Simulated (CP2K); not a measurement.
**Core excitations of 2-acetylthiazole**

Aim: the absorption lines of gas-phase 2-acetylthiazole (S L₂,₃ edge), atom by atom, and how they depend on functional, basis and the core-level correction.

Main program and level: CP2K 2026.2; linear-response TDDFT with core-valence separation, all-electron GAPW.

**1. Starting point**

Bond lengths: C1–C2 1.511 Å, C2–O3 1.233 Å, C2–C4 1.456 Å, C4–N5 1.320 Å, N5–C6 1.382 Å, C6–C7 1.378 Å, C4–S8 1.716 Å, C7–S8 1.714 Å, C1–H9 1.094 Å, C1–H10 1.094 Å, C1–H11 1.093 Å, C6–H12 1.084 Å, C7–H13 1.081 Å. Angles: C1–C2–O3 119.7°, C1–C2–C4 115.6°, O3–C2–C4 124.7°, C2–C1–H9 109.5°, C2–C1–H10 110.0°, C2–C1–H11 110.0°, H9–C1–H10 108.4°, H9–C1–H11 108.4°, H10–C1–H11 110.3°, C2–C4–N5 123.4°, C2–C4–S8 120.9°, N5–C4–S8 115.7°, C4–N5–C6 109.5°, N5–C6–C7 115.6°.

**2. Relaxing the start structure**

The start structure is a rough guess, built from the bonding pattern.

Input file run.inp:

```
&GLOBAL
  PROJECT mol
  RUN_TYPE GEO_OPT
  PRINT_LEVEL LOW
  PREFERRED_DIAG_LIBRARY SCALAPACK
&END GLOBAL
&MOTION
  &GEO_OPT
    OPTIMIZER BFGS
    MAX_ITER 60
    MAX_FORCE 6.0E-4
    MAX_DR 6.0E-3
    RMS_DR 3.0E-3
  &END GEO_OPT
&END MOTION
&FORCE_EVAL
  &DFT
    BASIS_SET_FILE_NAME BASIS_MOLOPT_UZH
    POTENTIAL_FILE_NAME POTENTIAL_UZH
    CHARGE 0
    &MGRID
      CUTOFF 320
      REL_CUTOFF 40
    &END MGRID
    &SCF
      EPS_SCF 1.0E-6
      MAX_SCF 60
    &END SCF
    &XC
      &XC_FUNCTIONAL PBE
      &END XC_FUNCTIONAL
    &END XC
  &END DFT
  &SUBSYS
    &CELL
      ABC 14 14 14
      PERIODIC XYZ
    &END CELL
    &TOPOLOGY
      &CENTER_COORDINATES
      &END CENTER_COORDINATES
    &END TOPOLOGY
    &COORD
      C    -2.208800    0.366700    0.383600
      C    -1.207600   -0.763700    0.426200
      O    -1.574500   -1.893800    0.757300
      C     0.156300   -0.409700    0.059000
      N     0.521000    0.809500   -0.291600
      C     1.872500    0.820700   -0.579200
      C     2.520100   -0.388000   -0.444500
      S     1.404600   -1.587700    0.060200
      H    -3.195000   -0.006600    0.675500
      H    -1.915600    1.153800    1.083900
      H    -2.277400    0.768700   -0.631000
      H     2.341900    1.747900   -0.886400
      H     3.562500   -0.617800   -0.612800
    &END COORD
    &KIND C
      BASIS_SET TZV2P-MOLOPT-PBE-GTH-q4
      POTENTIAL GTH-PBE-q4
    &END KIND
    &KIND O
      BASIS_SET TZV2P-MOLOPT-PBE-GTH-q6
      POTENTIAL GTH-PBE-q6
    &END KIND
    &KIND N
      BASIS_SET TZV2P-MOLOPT-PBE-GTH-q5
      POTENTIAL GTH-PBE-q5
    &END KIND
    &KIND S
      BASIS_SET TZV2P-MOLOPT-PBE-GTH-q6
      POTENTIAL GTH-PBE-q6
    &END KIND
    &KIND H
      BASIS_SET TZV2P-MOLOPT-PBE-GTH-q1
      POTENTIAL GTH-PBE-q1
    &END KIND
  &END SUBSYS
&END FORCE_EVAL
```

The run is started by

```bash
$ OMP_NUM_THREADS=2 cp2k.psmp -i run.inp -o run.out
```

Numbers of over 12 decimals in the logs are rounded to 6 here.

The log of the run:

```text
 [... set-up and first SCF ...]
    23 DIIS/Diag.  0.52E-06    1.8     0.00000095       -67.5728747455 -2.29E-12
  *** SCF run converged in    23 steps ***
  Electronic density on regular grids:        -41.9999999937        0.0000000063
  Core density on regular grids:               41.9999999970       -0.0000000030
  Total charge density on r-space grids:        0.0000000033
  Total charge density g-space grids:           0.0000000033
  Overlap energy of the core charge distribution:               2.49483e-06
[...]
Total charge density on r-space grids:        0.0000000179
  Total charge density g-space grids:           0.0000000179
  Overlap energy of the core charge distribution:               2.27904e-06
  Self energy of the core charge distribution:               -164.252213
  Core Hamiltonian energy:                                     47.709169
  Hartree energy:                                              67.669916
  Exchange-correlation energy:                                -18.702931
  Total energy:                                               -67.576057
 ENERGY| Total FORCE_EVAL ( QS ) energy [hartree]            -67.576057
```

Wall time 12 min (2 threads of Arm Neoverse V1, shared host); peak memory 1.6 GiB.

The optimisation converged. Bond lengths (Å): C1–C2 1.509, C2–O3 1.233, C2–C4 1.482, C4–N5 1.320, C4–S8 1.744, N5–C6 1.366, C6–C7 1.382, C7–S8 1.708, C–H 1.086 to 1.099.

**3. S L₂,₃ edge, PBEh(45%), aug-cc-pVDZ**

One atom of each bonding pattern is excited: S8 (bonded to 2 C).

Input file run.inp:

```
&GLOBAL
  PROJECT mol
  RUN_TYPE ENERGY
  PRINT_LEVEL LOW
  PREFERRED_DIAG_LIBRARY SCALAPACK
&END GLOBAL
&FORCE_EVAL
  &DFT
    BASIS_SET_FILE_NAME EMSL_BASIS_SETS
    POTENTIAL_FILE_NAME POTENTIAL
    AUTO_BASIS RI_XAS MEDIUM
    CHARGE 0
    &MGRID
      CUTOFF 300
      REL_CUTOFF 50
      NGRIDS 5
    &END MGRID
    &QS
      METHOD GAPW
    &END QS
    &POISSON
      PERIODIC NONE
      PSOLVER WAVELET
    &END POISSON
    &SCF
      SCF_GUESS ATOMIC
      EPS_SCF 1.0E-07
      MAX_SCF 60
    &END SCF
    &RELATIVISTIC
      METHOD ZORA
      ZORA_TYPE MP
      TRANSFORMATION ATOM
    &END RELATIVISTIC
    &XC
      &XC_FUNCTIONAL
        &HYB_GGA_XC_PBEH
          _BETA 0.45
        &END HYB_GGA_XC_PBEH
      &END XC_FUNCTIONAL
      &HF
        FRACTION 0.45
        &MEMORY
          MAX_MEMORY 4800
        &END MEMORY
      &END HF
    &END XC
    &XAS_TDP
      &DONOR_STATES
        DEFINE_EXCITED BY_INDEX
        ATOM_LIST 8
        STATE_TYPES 2p
        N_SEARCH 12
        LOCALIZE
      &END DONOR_STATES
      TAMM_DANCOFF T
      N_EXCITED 16
      EXCITATIONS RCS_SINGLET
      EXCITATIONS RCS_TRIPLET
      SOC
      GRID S 150 200
      &KERNEL
        RI_REGION 3
        &XC_FUNCTIONAL
          &HYB_GGA_XC_PBEH
            _BETA 0.45
          &END HYB_GGA_XC_PBEH
        &END XC_FUNCTIONAL
        &EXACT_EXCHANGE
          FRACTION 0.45
        &END EXACT_EXCHANGE
      &END KERNEL
    &END XAS_TDP
    &LOCALIZE
    &END LOCALIZE
  &END DFT
  &SUBSYS
    &CELL
      ABC 15 15 15
      PERIODIC NONE
    &END CELL
    &TOPOLOGY
      &CENTER_COORDINATES
      &END CENTER_COORDINATES
    &END TOPOLOGY
    &COORD
      C    -2.262330    0.352724    0.396735
      C    -1.223789   -0.740543    0.449516
      O    -1.471790   -1.895556    0.801202
      C     0.156871   -0.373609    0.056929
      N     0.551152    0.821722   -0.339982
      C     1.888124    0.814844   -0.620141
      C     2.523936   -0.398161   -0.436145
      S     1.415939   -1.579254    0.106875
      H    -3.234277   -0.055335    0.689391
      H    -1.976293    1.176547    1.065912
      H    -2.311428    0.783224   -0.613027
      H     2.371950    1.727752   -0.962089
      H     3.571937   -0.634354   -0.595178
    &END COORD
    &KIND C
      BASIS_SET aug-cc-pVDZ
      POTENTIAL ALL
    &END KIND
    &KIND O
      BASIS_SET aug-cc-pVDZ
      POTENTIAL ALL
    &END KIND
    &KIND N
      BASIS_SET aug-cc-pVDZ
      POTENTIAL ALL
    &END KIND
    &KIND S
      BASIS_SET aug-cc-pVDZ
      POTENTIAL ALL
    &END KIND
    &KIND H
      BASIS_SET aug-cc-pVDZ
      POTENTIAL ALL
    &END KIND
  &END SUBSYS
&END FORCE_EVAL
```

The log of the run:

```text
[banner, memory and clock lines left out]
 [... set-up lines ...]
 [... banner ...]
 TOTAL NUMBERS AND MAXIMUM NUMBERS
  Total number of            - Atomic kinds:                                   5
                             - Atoms:                                         13
                             - Shell sets:                                    89
                             - Shells:                                        99
                             - Primitive Cartesian functions:                178
                             - Cartesian basis functions:                    249
                             - Spherical basis functions:                    233
  Maximum angular momentum of the orbital basis functions:                     2
 SCF PARAMETERS         Density guess:                                    ATOMIC
                        max_scf:                                              60
                        max_scf_history:                                       0
                        max_diis:                                              4
                        eps_scf:                                        1.00E-07
                        eps_scf_history:                                0.00E+00
                        eps_diis:                                       1.00E-01
                        eps_eigval:                                     1.00E-05
                        level_shift [a.u.]:                             0.000000
                        Mixing method:                           DIRECT_P_MIXING
                        No outer SCF
 Extrapolation method: initial_guess
 Number of electrons:                                                         66
 Number of occupied orbitals:                                                 33
 Number of molecular orbitals:                                                33
 Number of orbital functions:                                                233
 Number of independent orbital functions:                                    233
 SCF WAVEFUNCTION OPTIMIZATION
  Step     Update method      Time    Convergence         Total energy    Change
     1 P_Mix/Diag. 0.40E+00   35.3     1.59535201      -725.3450610958 -7.25E+02
     2 P_Mix/Diag. 0.40E+00    5.6     1.01534864      -724.1449178262  1.20E+00
     3 P_Mix/Diag. 0.40E+00    5.6     0.65086235      -723.5973906042  5.48E-01
     4 P_Mix/Diag. 0.40E+00    5.5     0.41086270      -723.3332453016  2.64E-01
     5 P_Mix/Diag. 0.40E+00    5.5     0.25667190      -723.1986744173  1.35E-01
     6 P_Mix/Diag. 0.40E+00    5.5     0.15894121      -723.1268360385  7.18E-02
     7 P_Mix/Diag. 0.40E+00    5.4     0.09765910      -723.0870663544  3.98E-02
     8 DIIS/Diag.  0.21E-02    5.5     0.05978785      -723.0644622410  2.26E-02
     9 DIIS/Diag.  0.54E-03    5.6     0.00157284      -723.0325221310  3.19E-02
    10 DIIS/Diag.  0.11E-02    5.6     0.00227305      -723.0325178277  4.30E-06
    11 DIIS/Diag.  0.24E-03    5.6     0.00061196      -723.0325233129 -5.49E-06
    12 DIIS/Diag.  0.24E-04    5.7     0.00004020      -723.0325235725 -2.60E-07
    13 DIIS/Diag.  0.18E-04    5.8     0.00000953      -723.0325235746 -2.10E-09
    14 DIIS/Diag.  0.12E-04    5.9     0.00000622      -723.0325235749 -2.99E-10
    15 DIIS/Diag.  0.35E-05    5.9     0.00000301      -723.0325235749 -8.87E-11
    16 DIIS/Diag.  0.10E-05    6.0     0.00000085      -723.0325235750 -1.88E-11
    17 DIIS/Diag.  0.72E-06    5.9     0.00000104      -723.0325235750 -9.09E-13
    18 DIIS/Diag.  0.20E-06    5.8     0.00000016      -723.0325235750  6.82E-13
    19 DIIS/Diag.  0.31E-06    5.9     0.00000013      -723.0325235750 -2.16E-12
    20 DIIS/Diag.  0.11E-06    5.7     0.00000006      -723.0325235750  5.68E-13
  *** SCF run converged in    20 steps ***
  Electronic density on regular grids:        -46.0468457924       19.9531542076
  Core density on regular grids:               66.0000000000       -0.0000000000
  Hard and soft densities (Lebedev):         -278.6223330270     -258.6691792601
  Total Rho_soft + Rho1_hard - Rho1_soft      -65.9999995592
  Total charge density (r-space):               0.0000004408
  Total Rho_soft + Rho0_soft (g-space):         0.0000005294
  Overlap energy of the core charge distribution:               8.03638e-06
  Self energy of the core charge distribution:               -445.269292
  Core Hamiltonian energy:                                   -278.475480
  Hartree energy:                                             145.679092
  Exchange-correlation energy:                                -13.076394
  Hartree-Fock Exchange energy:                               -30.366188
  GAPW| Exc from hard and soft atomic rho1:                   -26.222713
  GAPW| local Eh = 1 center integrals:                        -75.301556
  Total energy:                                              -723.032524
  !===========================================================================!
  !                              XAS TDP                                      !
  !    Starting TDDFPT driven X-rays absorption spectroscopy calculations     !
  !===========================================================================!
  # Create and initialize the XAS_TDP environment
 LOCALIZE| The spread relative to a set of orbitals is computed
 LOCALIZE| Orbitals to be localized: Those with index between          1 and       12
 LOCALIZE| Spread defined by the Berry phase operator
 LOCALIZE| Optimal unitary transformation generated by Jacobi algorithm
  XAS_TDP| Reference calculation: Restricted Closed-Shell Kohn-Sham
  XAS_TDP| Tamm-Dancoff Approximation (TDA): On
  XAS_TDP| Transition Dipole Representation: VELOCITY
  XAS_TDP| EPS_PGF_XAS: 1.0E-05 (= EPS_PGF_ORB)
  XAS_TDP| EPS_FILTER: 1.0E-10
  XAS_TDP| Radial Grid(s) Info: Kind,  na,  nr
                                   S, 150, 200
  XAS_TDP| RI Region's Radius:  3.00 Ang
  XAS_TDP| XC Kernel Functional(s) used for the kernel:
 [... set-up lines ...]
  XAS_TDP| Exact Exchange Kernel: Yes
  EXACT_EXCHANGE| Scale: 0.450
  EXACT_EXCHANGE| Potential : Coulomb
  EXACT_EXCHANGE| EPS_SCREENING: 1.0E-08
  XAS_TDP| Overlap matrix occupation:  1.00
  # Localizing core orbitals for better identification
    Spread Functional     sum_in -w_i ln(|z_in|^2)    sum_in w_i(1-|z_in|^2)
                          sum_in w_i(1-|z_in|^2)/n
    Initial Spread (Berry) :                 1.7470704479        1.7438896318
                                             0.1453241360
    Localization by iterative Jacobi rotation
    Localization  for spin   1 converged in   3559 iterations
    Spread Functional     sum_in -w_i ln(|z_in|^2)    sum_in w_i(1-|z_in|^2)
                          sum_in w_i(1-|z_in|^2)/n
    Total Spread (Berry) :                   1.4249145948        1.4231504461
                                             0.1185958705
  # Diagonalize localized MOs wrt the KS matrix in the subspace of each excited
    atom for better donor state identification.
  # Assign the relevant subset of the   12  lowest energy MOs to excited atoms
                    Associated    Associated        Distance to   MO spread (Ang^2)
  Spin  MO index    atom index     atom kind    MO center (Ang)   -w_i ln(|z_ij|^2)
     1         1             8             S          4.905E-06           3.567E-03
     1         9             8             S          1.963E-03           7.645E-02
     1        10             8             S          1.563E-04           6.825E-02
     1        11             8             S          1.852E-03           6.820E-02
     1        12             8             S          3.918E-05           6.809E-02
  # Integrating the xc kernel on the atomic grids ...
      Excited atom, natoms in RI_REGION:
                 8                    8
  # Computing the RI 3-center Coulomb integrals ...
  # Computing the RI 3-center Exchange integrals for batch    1(/   1) of 1 atoms of kind: S
  # Start of calculations for donor state of type 2p for atom   8 of kind S
    The following localized MO(s) have been associated with the donor state(s)
    based on the overlap with the components of a minimal STO basis:
                                             Spin   MO index     overlap(sum)
                                                1         10          1.39249
                                                1         11          1.29435
                                                1         12          1.22979
    The next best overlap for spin 1 is 0.01483 for MO with index    9
    Mulliken population analysis retricted to the associated MO(s) yields:
                                                  Spin  MO index     charge
                                                     1        10      1.002
                                                     1        11      1.002
                                                     1        12      1.000
    Calculations done:
    First singlet XAS excitation energy (eV):                163.929585
    First triplet XAS excitation energy (eV):                163.707026
    First SOC XAS excitation energy (eV):                    163.378145
  !===========================================================================!
  !     End of TDDFPT driven X-rays absorption spectroscopy calculations      !
  !===========================================================================!
 ENERGY| Total FORCE_EVAL ( QS ) energy [hartree]           -723.032524
```

The job ended after 2.6 min (2 threads; peak memory 3.2 GiB).

233 basis functions. The leading line of an atom is its first one with 35 % of the strongest within 2.5 eV of its lowest line over the strength cut. The first lines with a strength over 0.0003, states within 0.01 eV together:

| atom | energy (eV) | states | strength, one atom |
| --- | --- | --- | --- |
| S8 (bonded to 2 C) | 164.63 | 1 | 0.0007 |
|  | 164.71 | 1 | 0.0016 |
|  | 165.03 | 1 | 0.0019 |
|  | 165.76 | 2 | 0.0017 |
|  | 166.11 | 1 | 0.0037 |
|  | 166.85 | 2 | 0.0011 |
|  | 166.88 | 1 | 0.0006 |

Broadened with Gaussians of full width 0.5 eV, alike atoms added (oscillator strength per eV; rows of zeros left out):

| E (eV) | sum |
| --- | --- |
| 163.50 | 0.001 |
| 163.75 | 0.001 |
| 164.25 | 0.001 |
| 164.50 | 0.004 |
| 164.75 | 0.006 |
| 165.00 | 0.005 |
| 165.25 | 0.002 |
| 165.50 | 0.002 |
| 165.75 | 0.005 |
| 166.00 | 0.008 |
| 166.25 | 0.006 |
| 166.50 | 0.003 |
| 166.75 | 0.013 |
| 167.00 | 0.025 |
| 167.25 | 0.015 |
| 167.50 | 0.004 |
| 167.75 | 0.008 |
| 168.00 | 0.022 |
| 168.25 | 0.019 |
| 168.50 | 0.007 |
| 168.75 | 0.004 |
| 169.00 | 0.005 |
| 169.25 | 0.006 |
| 169.50 | 0.004 |
| 169.75 | 0.003 |
| 170.00 | 0.003 |
| 170.25 | 0.002 |
| 170.50 | 0.001 |
| 170.75 | 0.001 |

**4. GW2X correction, S L₂,₃ edge**

Changed: GW2X switched on. The orbitals of the earlier run with this functional and basis are copied in, so most of the SCF is skipped.

run.inp, as its differences from that of step 3:

```diff
@@ -25,3 +25,3 @@
     &SCF
-      SCF_GUESS ATOMIC
+      SCF_GUESS RESTART
       EPS_SCF 1.0E-07
@@ -72,2 +72,4 @@
       &END KERNEL
+      &GW2X
+      &END GW2X
     &END XAS_TDP
```

The log of the run:

```text
 [... SCF ...]
 Total energy:                                              -723.032524
 [...]
  # Start of calculations for donor state of type 2p for atom   8 of kind S
    The following localized MO(s) have been associated with the donor state(s)
    based on the overlap with the components of a minimal STO basis:
                                             Spin   MO index     overlap(sum)
                                                1         10          1.39249
                                                1         11          1.29435
                                                1         12          1.22979
    The next best overlap for spin 1 is 0.01483 for MO with index    9
    Mulliken population analysis retricted to the associated MO(s) yields:
                                                  Spin  MO index     charge
                                                     1        10      1.002
                                                     1        11      1.002
                                                     1        12      1.000
    - GW2X correction for donor MO with spin  1 and MO index   10:
                             iteration                convergence (eV)
                                     1                        9.150956
                                     2                        1.187262
                                     3                        0.008631
      Final GW2X shift for this donor MO (eV):   2.880803
    - GW2X correction for donor MO with spin  1 and MO index   11:
                             iteration                convergence (eV)
                                     1                        9.163163
[...]
Final GW2X shift for this donor MO (eV):   2.933593
    - GW2X correction for donor MO with spin  1 and MO index   12:
                             iteration                convergence (eV)
[...]
2                        1.208022
                                     3                        0.008979
      Final GW2X shift for this donor MO (eV):   2.918481
    Calculations done:
    First singlet XAS excitation energy (eV):                166.862892
    First triplet XAS excitation energy (eV):                166.625289
    First SOC XAS excitation energy (eV):                    166.296727
    Ionization potentials for XPS (GW2X + SOC):              172.895696
                                                             171.830743
                                                             171.739649
  !===========================================================================!
  !     End of TDDFPT driven X-rays absorption spectroscopy calculations      !
  !===========================================================================!
 ENERGY| Total FORCE_EVAL ( QS ) energy [hartree]           -720.847646
```

The job ended after 52 s (2 threads; peak memory 3.4 GiB; 90 s of CPU time).

The closing ENERGY line (-720.848 Ha) differs from the SCF total energy (-723.033 Ha); it is printed after the GW2X step and isn't used here.

The lowest line over the strength cut lies at 167.54 eV, against 164.63 eV (PBEh(45%), aug-cc-pVDZ).

Core ionisation energies at this level: S8 171.74/171.83/172.90 eV; the 2p½ level lies 1.11 eV above the 2p3/2 pair.

(Continued in part 2 of 2.)

[Banner, clock and machine lines of the logs are left out without a mark of their own.]

[Logs are printed without paths, hosts, clocks, repeated set-up lines and the standing remarks that a program may print on its own settings, such as how far it seeks lower states.]

[Hosts, paths, dates, database ids (printed as entryN), source tags and the programs' standing remarks are cut or masked in the printed files.]
